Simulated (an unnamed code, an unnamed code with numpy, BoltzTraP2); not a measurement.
# Ga2AsP (invented, CuAu-ordered zincblende type): deformation potentials from strained cells, part 2 of 2

Wanted: volume and shear deformation potentials of Ga2AsP (invented, CuAu-ordered zincblende type), with elastic constants from the same runs. The cell was relaxed beforehand at this level; its volume lies 2.8 % over that of the starting entry.

unnamed code; DFT PBEsol, scalar-relativistic, plane waves, PAW.

So far. Step 5 (Strained cell: uniform, -0.5 %): The pressure is 1.19 GPa.

## Step 8: Strained cell: along z, +0.5 %

A stretch along z gives the potentials and stresses for that axis.

The cell differs from the one that the last finished run ended in (a 3.902 → 3.922 Å, c 5.548 → 5.576 Å).

Input file input.yaml:

```yaml
crystal:
  lattice:
    - [3.9218627915, 0.0, 0.0]
    - [0.0, 3.9218627915, 0.0]
    - [0.0, 0.0, 5.5760148973]
  atoms:
    - { symbol: P, position: [0.0, 0.0, 0.0] }
    - { symbol: As, position: [0.5, 0.5, 0.5] }
    - { symbol: Ga, position: [0.0, 0.5, 0.2410978705] }
    - { symbol: Ga, position: [0.5, 0.0, 0.7589021295] }
kpoints:
  mp_grid: { grid: [6, 6, 4] }
hamiltonian:
  xc: pbesol
scf:
  occupations: { method: gaussian, width: 0.01 }
  n_extra_bands: 8
output:
  forces: true
  stress: true
  eigenvalues: true
  eigenstates:
    kpoints:
      - [0.0, 0.0, 0.0]
      - [0.5, 0.5, 0.0]
      - [0.0, 0.5, 0.5]
      - [0.5, 0.0, 0.5]
      - [0.0, 0.0, 0.0]
  write_potential: true
  volumetric_format: npy
relax:
  adjacent_minimum: "off"
  f_tol: 0.002
  max_steps: 30
```

Launch:

```
$ dft run input.yaml --threads 2 --pin off --max-ram 5120MiB --backend cpu --events-out ev --progress --plain --runs-dir out
```

Numbers of over 12 decimals in the logs are rounded to 6 here.

The log of the run:

```text
[...]
Crystal: 4 atoms, lattice volume = 85.765 Å³
Basis set: ecut = 420 eV, 1699 PW (Γ), exchange–correlation on 54×54×80 points (8 copies of the dense FFT grid, shifted against one another)
Bands: 31, of which v1, the nominal top of the filled ones, is band 23 counted from 1 (22 counted from 0)
Symmetry: 8 space group operations
[...]
k-point 29: bands = [... 19 lower, 3.9499, 3.9499, 4.0996, 4.1283, 12.0725, 12.1625, 12.1851, 12.1851, ... 4 higher]
--- Relaxed structure (2 steps of the walk, 2 accepted, 0 SCFs on fresh bases) ---
  F+E_penalty+E_count = -13040.86859237 eV   max|allowed force component| = 9.838e-5 eV/Å
  atoms:
    - { symbol: P, position: [0, 0, 0] }
    - { symbol: As, position: [0.500000, 0.500000, 0.5] }
    - { symbol: Ga, position: [0, 0.500000, 0.241157] }
    - { symbol: Ga, position: [0.500000, 0, 0.758843] }
[key lines of the parts left out:]
SCF converged after 3 iterations
Free energy (F): -13040.868592 eV
Fermi energy:    8.069982 eV
P = ⅓ Tr σ = -0.3859 GPa (-3.859 kbar)
```

Elapsed: 5.7 s, on 2 threads of Intel Xeon Platinum 8488C (Sapphire Rapids), shared host; peak memory 0.45 GiB; 11 s of CPU time.

From the run's Fermi level; bands 1 to 23 are filled. Levels at the listed points:

```tsv
k1	k2	k3	band 21 (eV)	band 22 (eV)	band 23 (eV)	band 24 (eV)	band 25 (eV)	band 26 (eV)
0	0	0	-0.5647	-0.4974	-0.4974	0.4973	0.9446	1.093
0.5	0.5	0	-3.24	-3.24	-3.12	0.6299	1.098	1.098
0	0.5	0.5	-1.718	-1.671	-1.348	0.6688	0.7232	3.833
0.5	0	0.5	-1.718	-1.671	-1.348	0.6688	0.7232	3.833
0	0	0	-0.5647	-0.4974	-0.4974	0.4973	0.9446	1.093
```

## Step 9: Strained cell: along z, -0.5 %

The opposite sign, so that central differences cancel the even orders.

The cell differs from the one that the last finished run ended in (c 5.576 → 5.521 Å).

input.yaml: that of step 8 with these lines changed.

```diff
@@ -4,3 +4,3 @@
     - [0.0, 3.9218627915, 0.0]
-    - [0.0, 0.0, 5.5760148973]
+    - [0.0, 0.0, 5.520532162]
   atoms:
```

The log of the run:

```text
[...]
Crystal: 4 atoms, lattice volume = 84.911 Å³
Basis set: ecut = 420 eV, 1675 PW (Γ), exchange–correlation on 54×54×80 points (8 copies of the dense FFT grid, shifted against one another)
Bands: 31, of which v1, the nominal top of the filled ones, is band 23 counted from 1 (22 counted from 0)
Symmetry: 8 space group operations
[...]
--- Relaxed structure (2 steps of the walk, 2 accepted, 0 SCFs on fresh bases) ---
  F+E_penalty+E_count = -13040.86918320 eV   max|allowed force component| = 1.858e-3 eV/Å
  atoms:
    - { symbol: P, position: [0.0, 0.0, 0.0] }
    - { symbol: As, position: [0.500000, 0.500000, 0.5] }
    - { symbol: Ga, position: [0.0, 0.500000, 0.2410978705] }
    - { symbol: Ga, position: [0.500000, 0.0, 0.7589021295] }
[key lines of the parts left out:]
SCF converged after 2 iterations
Free energy (F): -13040.869183 eV
Fermi energy:    8.224647 eV
P = ⅓ Tr σ = 0.3839 GPa (3.839 kbar)
```

The job ended after 5 s (2 threads; peak memory 0.44 GiB; 9.5 s of CPU time).

From the run's Fermi level; bands 1 to 23 are filled. Levels at the listed points:

```tsv
k1	k2	k3	band 21 (eV)	band 22 (eV)	band 23 (eV)	band 24 (eV)	band 25 (eV)	band 26 (eV)
0	0	0	-0.5496	-0.5402	-0.5402	0.5401	0.8712	0.9995
0.5	0.5	0	-3.272	-3.272	-3.158	0.6069	1.099	1.099
0	0.5	0.5	-1.714	-1.668	-1.428	0.6823	0.7212	3.854
0.5	0	0.5	-1.714	-1.668	-1.428	0.6823	0.7212	3.854
0	0	0	-0.5496	-0.5402	-0.5402	0.5401	0.8712	0.9995
```

## Step 10: Deformation potentials

Levels of different cells share no zero. Differences between bands need none; single edges are taken against the potential at the nuclei and a deep semicore band.

This step: DFT PBEsol, scalar-relativistic, plane waves, PAW (unnamed code with numpy post-processing).

Numbers from this step:

```yaml
modulus_for_uniform_scaling_voigt: 77.1 GPa
conduction_volume_potential: -7.958 eV, from the deepest semicore band
valence_volume_potential: -1.085 eV, from the deepest semicore band
longitudinal_constants: 150.1, 150.1, 122.1 GPa, along x, y and z of the run's Cartesian frame, ions relaxed
bulk_modulus: 77.1 GPa
volume_deformation_potential_of_the_gap: -6.873 eV, dE_gap/dlnV
pressure_coefficient_of_the_gap: 89.2 meV/GPa
```

Central differences at +-0.005; hydro per unit volume strain; mean over a degenerate set; potential at the nuclei: smooth potential under a Gaussian of 0.2 Å, mean over atoms; neither reference gives absolute potentials; axial rows are left out, since a level close to the edge can cross it under strain. Deformation, by row:

```tsv
strain	band	point	kx (Å⁻¹)	ky (Å⁻¹)	kz (Å⁻¹)	dE/d(strain), from the electrostatic potential at the nuclei (eV)	the same from the deepest semicore band (eV)	lowest branch less the mean (eV)	highest branch less the mean (eV)
hydro	conduction	Γ	0	0	0	-8.312	-7.958	-	-
hydro	conduction	M	-0.801	-0.801	0	0.844	1.198	-	-
hydro	conduction	R	0	-0.801	-0.566	-4.262	-3.908	-	-
hydro	valence	Γ	0	0	0	-1.439	-1.085	0	0
```

One per cent more volume, by uniform scaling, moves the gap of 1.04 eV by -69 meV.

## Step 11: Summary of results

```yaml
modulus_for_uniform_scaling_voigt: 77.1 GPa
conduction_volume_potential: -7.958 eV, from the deepest semicore band
valence_volume_potential: -1.085 eV, from the deepest semicore band
longitudinal_constants: 150.1, 150.1, 122.1 GPa, along x, y and z of the run's Cartesian frame, ions relaxed
bulk_modulus: 77.1 GPa
volume_deformation_potential_of_the_gap: -6.873 eV, dE_gap/dlnV
pressure_coefficient_of_the_gap: 89.2 meV/GPa
```

What this shows: The gap changes by -6.87 eV per unit of uniform volume strain, and by 89 meV per GPa of hydrostatic pressure. Uniform shrinking of the cell opens the gap. Differences between bands need no reference. Shifts of a single edge depend on the reference, and neither one used here is absolute. The order of the valleys is fragile: by their volume potentials in PBEsol the M valley drops below the Γ valley at a volume change of about -1.1 %, while the starting entry lies at -2.7 %, beyond that point. Spin–orbit coupling is left out, which can shift and split bands of the heavier elements. The structure was built on a prototype and is not known to exist; its stability against other structures was not tested.

[Launcher and loader lines and one remark on files are left out of these logs.]

[Logs are printed without paths, hosts, clocks, repeated set-up lines and the standing remarks that a program may print on its own settings, such as how far it seeks lower states.]

[Hosts, paths, dates, database ids (printed as entryN), source tags and the programs' standing remarks are cut or masked in the printed files.]
